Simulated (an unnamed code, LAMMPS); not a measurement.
# Amorphous 73P2O5-20PbO-7Al2O3 (mol %) (88 atoms) in motion, part 3 of 3

How do the atoms of amorphous 73P2O5-20PbO-7Al2O3 (mol %) (88 atoms) move, and what local order do they keep?

unnamed code; Kohn-Sham DFT, LDA, PAW (set soft_2), plane waves.

The cell: 22 P, 3 Pb, 2 Al and 61 O. The quench rate of 10 K/ps is orders of magnitude faster than experiment. The starting topology of bonds comes from the classical model. Sampling is at Γ alone, for a cell whose shortest periodic width is 11 Å. No spin–orbit coupling is included.

So far. Step 4 (Dynamics at 900 K): Over the second half of 182 fs the temperature averages 888 K with swings of 65 K r.m.s. From first frame to last O has the largest mean square displacement, 0.41 Å² at the end; the farthest move is 1.24 Å. The run spans 0.18 ps, too short for its means to be equilibrium values.

## (6) Single point at the last frame

The last frame is solved once more, with the analyses that the dynamics left out.

The input, input.yaml:

```yaml
crystal:
  lattice:
    - [10.77554, 0.0, 0.0]
    - [0.0, 10.77554, 0.0]
    - [0.0, 0.0, 10.77554]
  atoms:
    - { symbol: P, position: [0.32326, 0.87095, 0.46282] }
    - { symbol: P, position: [0.0583, 0.10694, 0.86516] }
    - { symbol: P, position: [0.3528, 0.72701, 0.02011] }
    - { symbol: P, position: [0.34632, 0.46643, 0.32581] }
    - { symbol: P, position: [0.16274, 0.80733, 0.22799] }
    - { symbol: P, position: [0.52044, 0.14325, 0.41215] }
    - { symbol: P, position: [0.14857, 0.0139, 0.62054] }
    - { symbol: P, position: [0.82172, 0.82549, 0.03897] }
    - { symbol: P, position: [0.76144, 0.07441, 0.50496] }
    - { symbol: P, position: [0.21484, 0.49018, 0.9448] }
    - { symbol: P, position: [0.30315, 0.30382, 0.12378] }
    - { symbol: P, position: [0.98508, 0.63561, 0.37374] }
    - { symbol: P, position: [0.46703, 0.08416, 0.12361] }
    - { symbol: P, position: [0.38694, 0.19028, 0.64264] }
    - { symbol: P, position: [0.75001, 0.56741, 0.82008] }
    - { symbol: P, position: [0.725, 0.31871, 0.38784] }
    - { symbol: P, position: [0.73691, 0.43645, 0.12162] }
    - { symbol: P, position: [0.24067, 0.45992, 0.65298] }
    - { symbol: P, position: [0.0014, 0.78676, 0.60002] }
    - { symbol: P, position: [0.73004, 0.77504, 0.63316] }
    - { symbol: P, position: [0.60651, 0.68802, 0.16002] }
    - { symbol: P, position: [0.98004, 0.01401, 0.10993] }
    - { symbol: Pb, position: [0.09419, 0.31478, 0.37385] }
    - { symbol: Pb, position: [0.67499, 0.08535, 0.81569] }
    - { symbol: Pb, position: [0.86928, 0.3567, 0.68762] }
    - { symbol: Al, position: [0.51561, 0.6815, 0.43499] }
    - { symbol: Al, position: [0.94583, 0.55962, 0.00339] }
    - { symbol: O, position: [0.28325, 0.59942, 0.01278] }
    - { symbol: O, position: [0.04762, 0.91351, 0.56725] }
    - { symbol: O, position: [0.70404, 0.37337, 0.00573] }
    - { symbol: O, position: [0.51608, 0.146, 0.26719] }
    - { symbol: O, position: [0.03735, 0.69334, 0.49374] }
    - { symbol: O, position: [0.13812, 0.17822, 0.9481] }
    - { symbol: O, position: [0.29463, 0.36583, 0.40715] }
    - { symbol: O, position: [0.11928, 0.12097, 0.53483] }
    - { symbol: O, position: [0.86132, 0.77665, 0.57148] }
    - { symbol: O, position: [0.96305, 0.12605, 0.17765] }
    - { symbol: O, position: [0.40692, 0.9639, 0.40525] }
    - { symbol: O, position: [0.78638, 0.17782, 0.38187] }
    - { symbol: O, position: [0.57112, 0.08088, 0.03178] }
    - { symbol: O, position: [0.27288, 0.76291, 0.14109] }
    - { symbol: O, position: [0.77794, 0.16034, 0.61902] }
    - { symbol: O, position: [0.22101, 0.47814, 0.80758] }
    - { symbol: O, position: [0.39076, 0.18023, 0.46193] }
    - { symbol: O, position: [0.40126, 0.37404, 0.2021] }
    - { symbol: O, position: [0.10448, 0.43684, 0.61869] }
    - { symbol: O, position: [0.36499, 0.17577, 0.06612] }
    - { symbol: O, position: [0.00916, 0.99461, 0.96369] }
    - { symbol: O, position: [0.6388, 0.69979, 0.55027] }
    - { symbol: O, position: [0.85205, 0.6657, 0.35617] }
    - { symbol: O, position: [0.71249, 0.36103, 0.24152] }
    - { symbol: O, position: [0.48264, 0.7082, 0.07878] }
    - { symbol: O, position: [0.01788, 0.50657, 0.35005] }
    - { symbol: O, position: [0.21974, 0.85095, 0.35442] }
    - { symbol: O, position: [0.3085, 0.31303, 0.66585] }
    - { symbol: O, position: [0.91396, 0.71955, 0.03075] }
    - { symbol: O, position: [0.71935, 0.76283, 0.12542] }
    - { symbol: O, position: [0.80277, 0.39976, 0.46525] }
    - { symbol: O, position: [0.29903, 0.07985, 0.68117] }
    - { symbol: O, position: [0.36929, 0.777, 0.902] }
    - { symbol: O, position: [0.26746, 0.55647, 0.25779] }
    - { symbol: O, position: [0.24396, 0.90129, 0.57902] }
    - { symbol: O, position: [0.47103, 0.50732, 0.38183] }
    - { symbol: O, position: [0.882, 0.5316, 0.86287] }
    - { symbol: O, position: [0.04291, 0.75203, 0.72725] }
    - { symbol: O, position: [0.69032, 0.58985, 0.94071] }
    - { symbol: O, position: [0.67526, 0.89693, 0.6734] }
    - { symbol: O, position: [0.38796, 0.75338, 0.48664] }
    - { symbol: O, position: [0.8304, 0.96899, 0.45937] }
    - { symbol: O, position: [0.40346, 0.97217, 0.14929] }
    - { symbol: O, position: [0.94124, 0.14988, 0.80113] }
    - { symbol: O, position: [0.60556, 0.05614, 0.48221] }
    - { symbol: O, position: [0.76706, 0.69894, 0.75707] }
    - { symbol: O, position: [0.86741, 0.91562, 0.1357] }
    - { symbol: O, position: [0.28247, 0.37004, 0.99218] }
    - { symbol: O, position: [0.57076, 0.73836, 0.28846] }
    - { symbol: O, position: [0.59146, 0.27337, 0.4249] }
    - { symbol: O, position: [0.76223, 0.86992, 0.92384] }
    - { symbol: O, position: [0.10314, 0.01215, 0.75739] }
    - { symbol: O, position: [0.63051, 0.54797, 0.17285] }
    - { symbol: O, position: [0.09494, 0.91107, 0.14797] }
    - { symbol: O, position: [0.51399, 0.18538, 0.69151] }
    - { symbol: O, position: [0.86835, 0.47833, 0.12599] }
    - { symbol: O, position: [0.70311, 0.47842, 0.72171] }
    - { symbol: O, position: [0.07552, 0.70344, 0.24873] }
    - { symbol: O, position: [0.32634, 0.54752, 0.60774] }
    - { symbol: O, position: [0.18326, 0.27965, 0.17921] }
    - { symbol: O, position: [0.09086, 0.49675, 0.99152] }
kpoints:
  mp_grid: { grid: [1, 1, 1] }
hamiltonian:
  xc: lda
scf:
  occupations: { method: fermi_dirac, width: 0.025 }
output:
  forces: true
  stress: true
  populations: true
  dos:
    method: { smearing: { sigma: 0.1 } }
    de: 0.1
    projected: { site_lists: { Al: [Al], O: [O], P: [P], Pb: [Pb] } }
  eigenvalues: true
  write_density: true
  write_potential: true
  volumetric_format: npy
  elf: true
```

Command:

```console
dft run input.yaml --threads 4 --pin off --max-ram 8192MiB --backend cpu --events-out ev --progress --plain --runs-dir out
```

Numbers of over 12 decimals in the logs are rounded to 6 here.

Output:

```text
[...]
Crystal: 88 atoms, lattice volume = 1251.172 Å³
Basis set: ecut = 420 eV, 24405 PW (Γ)
Bands: 350, of which v1, the nominal top of the filled ones, is band 262 counted from 1 (261 counted from 0)
Symmetry: 1 space group operations
[...]
k-points: 1
[...]
SCF iter   1: F=—  HF=-85690.032357 eV  |F-HF|=—  |Δ(HF+E_count)|=         —  Δρ=1.25e-2  dr2=1.74e0  ethr=1.77e-3  ⟨swp⟩=7.0  Hψ=1818  notcnv=0  defer=64
[...]
SCF iter  11: F=-85689.533852 eV  HF=-85689.533852 eV  |F-HF|=5.38e-9  |Δ(HF+E_count)|=   1.01e-7  Δρ=1.77e-6  dr2=3.75e-8  ethr=1.91e-11  ⟨swp⟩=25.0  Hψ=3582  notcnv=0
SCF 1 converged in 11 iterations: F = -85689.533852 eV  dr2 = 3.75e-8
[...]
SCF converged after 11 iterations
Free energy (F): -85689.533852 eV
[...]
Internal energy: -85689.533852 eV  (E = F + TS)
E sigma→0 (E₀):  -85689.533852 eV
Fermi energy:    4.584971 eV
[...]
--- Forces (eV/Å), atoms counted from 1 ---
  atom   1  P      0.48700371     3.46742570    -1.58144430
  atom   2  P     -2.25881169    -0.77123150     0.10677834
  atom   3  P     -0.27417792    -1.25339522     3.86410411
  atom   4  P      1.39062159     0.17006961    -0.68288535
  atom   5  P      1.98278709     1.96504849    -1.23722935
  atom   6  P     -2.45671173     1.04601401    -2.84042720
  atom   7  P      0.99456340     2.25020883    -2.08617821
  atom   8  P     -1.90226764    -3.29269446    -3.36905184
  atom   9  P      0.07530355     3.33305209    -1.62874893
  atom  10  P      4.38794504    -0.81448917     0.33970101
  atom  11  P      2.04431821    -1.72235484    -1.82288647
  atom  12  P     -3.30571706     0.24586814    -2.39942243
  atom  13  P      2.11806136     1.00028996    -0.82560561
  atom  14  P     -4.36673363    -0.17992760    -1.24437959
[...]
atom  87  O     -1.31578371    -0.08710357     0.91723032
  atom  88  O     -3.50096795     0.22700400     1.40934128
  max |Σ_I F_I| component: 1.24e-4 eV/Å
--- Stress (GPa, compression-positive) ---
       -0.724388       1.089816      -1.316416
        1.089815      -0.349277      -1.357578
       -1.316415      -1.357578      -5.727087
  P = ⅓ Tr σ = -2.2669 GPa (-22.669 kbar)
--- Band table (eV) ---
[...]
--- Löwdin populations: 88 sites ---
  site symbol       q [e]
     0      P      2.7942
     1      P      2.9041
     2      P      2.7730
[...]
87      O      6.7600
  spilling = 0.016997 (of n_electrons = 524.000000)
```

It took 22 s on 4 threads of Arm Neoverse V2, shared host; peak memory 1.4 GiB.

The run gave:

```
free energy                                      : -85689.5339 eV
free energy per atom                             : -973.7447 eV/atom
SCF cycles                                       : 11
pressure                                         : -2.267 GPa
r.m.s. force component                           : 1.516 eV/Å
longest force                                    : 5.988 eV/Å
Fermi energy                                     : 4.585 eV
gap (highest filled to lowest empty level) : 3.059 eV
spilling of the projection                       : 0.017
```

Length of the force by element:

| element | coordination | atoms | mean length of the force (eV/Å) | spread | least | most |
| --- | --- | --- | --- | --- | --- | --- |
| Al | all | 2 | 2.81 | 0.564 | 2.24 | 3.37 |
| O | all | 61 | 1.90 | 0.976 | 0.243 | 4.37 |
| P | all | 22 | 3.57 | 1.10 | 1.56 | 5.99 |
| Pb | all | 3 | 1.23 | 0.0756 | 1.12 | 1.30 |

Density of states as counts of states in windows of 1 eV (from the Fermi level), total and the larger projections:

| from (eV) | to (eV) | total | O p | P p | O s | Pb d |
| --- | --- | --- | --- | --- | --- | --- |
| -18 | -17 | 18.2 | 0.1 | 0.0 | 0.1 | 18.0 |
| -17 | -16 | 11.8 | 0.2 | 0.1 | 0.1 | 11.4 |
| -16 | -15 | 2.0 | 1.2 | 0.3 | 0.2 | 0.0 |
| -15 | -14 | 8.0 | 4.6 | 1.1 | 1.0 | 0.0 |
| -14 | -13 | 7.4 | 4.4 | 1.2 | 0.8 | 0.0 |
| -13 | -12 | 10.7 | 6.7 | 2.0 | 0.8 | 0.0 |
| -12 | -11 | 12.0 | 7.9 | 2.4 | 0.7 | 0.0 |
| -11 | -10 | 15.0 | 9.9 | 2.9 | 0.6 | 0.0 |
| -10 | -9 | 16.4 | 10.2 | 2.1 | 0.9 | 0.0 |
| -9 | -8 | 18.0 | 12.8 | 1.9 | 1.9 | 0.0 |
| -8 | -7 | 40.0 | 30.5 | 3.5 | 3.4 | 0.0 |
| -7 | -6 | 46.4 | 38.0 | 2.9 | 3.1 | 0.0 |
| -6 | -5 | 50.6 | 43.6 | 2.2 | 2.3 | 0.0 |
| -5 | -4 | 54.1 | 48.5 | 1.8 | 1.5 | 0.0 |
| -4 | -3 | 49.6 | 45.3 | 1.5 | 0.7 | 0.0 |
| -3 | -2 | 36.9 | 34.2 | 0.8 | 0.3 | 0.0 |
| -2 | -1 | 4.9 | 4.6 | 0.1 | 0.0 | 0.0 |
| -1 | 1 | 0.0 | 0.0 | 0.0 | 0.0 | 0.0 |
| 1 | 2 | 4.7 | 0.7 | 0.3 | 0.6 | 0.0 |
| 2 | 3 | 10.6 | 1.5 | 1.2 | 1.3 | 0.0 |
| 3 | 4 | 21.6 | 3.4 | 4.5 | 2.5 | 0.0 |
| 4 | 5 | 24.7 | 4.4 | 7.2 | 2.3 | 0.0 |

Between -26 and -18 eV lie 122 more states.

The levels nearest the highest filled one (over half full), pooled over k-points and spins:

| level less the highest filled one (eV) | occupation |
| --- | --- |
| -0.598 | 2 |
| -0.576 | 2 |
| -0.546 | 2 |
| -0.419 | 2 |
| -0.340 | 2 |
| 0 | 2 |
| 3.06 | 0 |
| 3.36 | 0 |
| 3.61 | 0 |
| 3.92 | 0 |
| 4.09 | 0 |
| 4.37 | 0 |

ELF in the ac plane at fractional y = 0.693, with atoms of P and Al and O within 0.2 Å of it. It is the smooth field of the valence electrons, not physical close to the nuclei.

Values, 13 rows by 16 columns, each cell a mean:
```
0.20 0.01 0.01 0.11 0.25 0.39 0.49 0.19 0.12 0.06 0.34 0.31 0.08 0.22 0.59 0.58
0.04 0.05 0.01 0.01 0.13 0.51 0.60 0.26 0.01 0.06 0.16 0.16 0.16 0.07 0.03 0.03
0.62 0.59 0.19 0.01 0.04 0.20 0.23 0.08 0.00 0.01 0.17 0.63 0.69 0.61 0.07 0.21
0.81 0.78 0.38 0.02 0.00 0.01 0.00 0.00 0.01 0.03 0.19 0.67 0.66 0.62 0.08 0.45
0.48 0.36 0.13 0.01 0.02 0.03 0.01 0.01 0.14 0.46 0.47 0.42 0.39 0.23 0.19 0.29
0.59 0.47 0.15 0.01 0.03 0.21 0.40 0.20 0.31 0.79 0.62 0.67 0.21 0.56 0.45 0.29
0.59 0.80 0.47 0.01 0.16 0.70 0.82 0.52 0.15 0.70 0.77 0.51 0.06 0.15 0.10 0.48
0.65 0.47 0.11 0.01 0.05 0.37 0.56 0.21 0.07 0.22 0.18 0.05 0.42 0.73 0.59 0.42
0.53 0.50 0.24 0.03 0.02 0.02 0.05 0.22 0.71 0.78 0.47 0.06 0.62 0.79 0.73 0.51
0.74 0.65 0.66 0.10 0.06 0.03 0.01 0.22 0.68 0.77 0.53 0.08 0.16 0.47 0.37 0.21
0.60 0.72 0.36 0.26 0.53 0.30 0.08 0.30 0.42 0.26 0.24 0.49 0.34 0.03 0.05 0.09
0.13 0.09 0.05 0.29 0.50 0.34 0.48 0.70 0.74 0.39 0.44 0.67 0.43 0.21 0.64 0.55
0.42 0.02 0.01 0.13 0.38 0.22 0.40 0.71 0.74 0.25 0.11 0.14 0.09 0.52 0.74 0.80
```
Columns run along a (10.8 Å), rows up along c (10.8 Å). Atoms in or near the plane, at fractional coordinates: P at (0.61, 0.16), Al at (0.52, 0.43), O at (0.04, 0.49), O at (0.64, 0.55), O at (0.48, 0.08), O at (0.77, 0.76), O at (0.08, 0.25).

Valence density in the ac plane at fractional y = 0.693, with atoms of P and Al and O within 0.2 Å of it. It is the smooth field of the valence electrons, not physical close to the nuclei.

Ten steps, logarithmic in the rise over the least value, from '0' (0.0 e/Å³) to '9' (6.8 e/Å³), each cell a mean:
```
200000124455432210112221135654
000000012345421000112221112221
000000001244320000012221111000
000000000122210000011334311000
232100000000000000012578641001
555310000000000000013699852113
565310000000000000013688742123
454310000000000000123455421123
333200000000000012444443322223
443200000011110125787543344333
676310000123321136998632334334
998520001246643235787521122236
898520001246653123444211122236
665310000134442112221112355445
443210000012222233210013688654
444321000000112455531014798754
567642111000012578642113566544
589963211100012477642111233223
589853222210012356643221111012
355532344421123444345442100001
112112355532357664346653212221
110001244544589975445543235653
310000234544679864223332247885
310000134544556532111211257986
```
Columns run along a (10.8 Å), rows up along c (10.8 Å). Atoms in or near the plane, at fractional coordinates: P at (0.61, 0.16), Al at (0.52, 0.43), O at (0.04, 0.49), O at (0.64, 0.55), O at (0.48, 0.08), O at (0.77, 0.76), O at (0.08, 0.25).

A closer look about P18, which bears the longest force: 13 atoms, nearest first, numbered in the order of the input, with positions taken from that point.

| atom | x | y | z | distance (Å) | bonds | Fx | Fy | Fz (eV/Å) |
| --- | --- | --- | --- | --- | --- | --- | --- | --- |
| P18 | 0.00 | 0.00 | 0.00 | 0.00 | 4 | -3.90 | -4.40 | 1.15 |
| O86 | 0.92 | 0.94 | -0.49 | 1.41 | 1 | 1.93 | 2.08 | -0.97 |
| O46 | -1.47 | -0.25 | -0.37 | 1.53 | 2 | 2.29 | 0.10 | -0.13 |
| O43 | -0.21 | 0.20 | 1.67 | 1.69 | 2 | 0.66 | 0.52 | -0.75 |
| O55 | 0.73 | -1.58 | 0.14 | 1.75 | 2 | 0.58 | -0.08 | -0.31 |
| O34 | 0.58 | -1.01 | -2.65 | 2.90 | 2 | -1.32 | 0.67 | 0.21 |
| P10 | -0.28 | 0.33 | 3.14 | 3.17 | 4 | 4.39 | -0.81 | 0.34 |
| P14 | 1.58 | -2.91 | -0.11 | 3.31 | 4 | -4.37 | -0.18 | -1.24 |
| P4 | 1.14 | 0.07 | -3.53 | 3.71 | 4 | 1.39 | 0.17 | -0.68 |
| Pb23 | -1.58 | -1.56 | -3.01 | 3.74 | 4 | -0.20 | -0.84 | 0.72 |
| O32 | -2.19 | 2.52 | -1.72 | 3.75 | 2 | 2.45 | 0.02 | -0.02 |
| O75 | 0.45 | -0.97 | 3.66 | 3.81 | 2 | 0.39 | 0.97 | 0.06 |
| O63 | 2.48 | 0.51 | -2.92 | 3.87 | 2 | 0.31 | 2.56 | 0.46 |

The column of bonds counts only the pairs O-P within 2.11 Å, O-Pb within 2.82 Å, O-Al within 2.38 Å; other neighbours, such as metal atoms beside each other in a compound, aren't counted, and periodic images can show an atom twice.

## (7) Summary of results

| Property | Result |
| --- | --- |
| mean temperature, second half | 887.9 K |
| temperature swing, second half | 64.96 K |
| free energy per atom | -973.7447 eV/atom |
| pressure | -2.267 GPa |
| r.m.s. force component | 1.516 eV/Å |
| gap (highest filled to lowest empty level) | 3.059 eV |
| wall time of the 3 DFT runs | 25 min |

Over the second half of 182 fs the temperature averages 888 K with swings of 65 K r.m.s. The run spans 0.18 ps, too short for its means to be equilibrium values. Counting bonds to P and Al alone, not to Pb, 59 % of the oxygens join two of these atoms and 41 % one. Between filled and empty levels lie 3.06 eV (at Γ alone); a local or semilocal functional narrows such gaps, while the missing spin–orbit coupling widens them for these heavy elements, so the errors pull opposite ways. In a disordered cell it changes from sample to sample, and tail or defect levels can set it.

What to keep in mind: The stress is far from hydrostatic: its diagonal is -0.7, -0.3, -5.7 GPa, compression counted positive. The pressure of -2.3 GPa is that of one thermal frame at a volume set beforehand, without the kinetic term.

[Logs are printed without paths, hosts, clocks, repeated set-up lines and the standing remarks that a program may print on its own settings, such as how far it seeks lower states.]

[Hosts, paths, dates, database ids (printed as entryN), source tags and the programs' standing remarks are cut or masked in the printed files.]
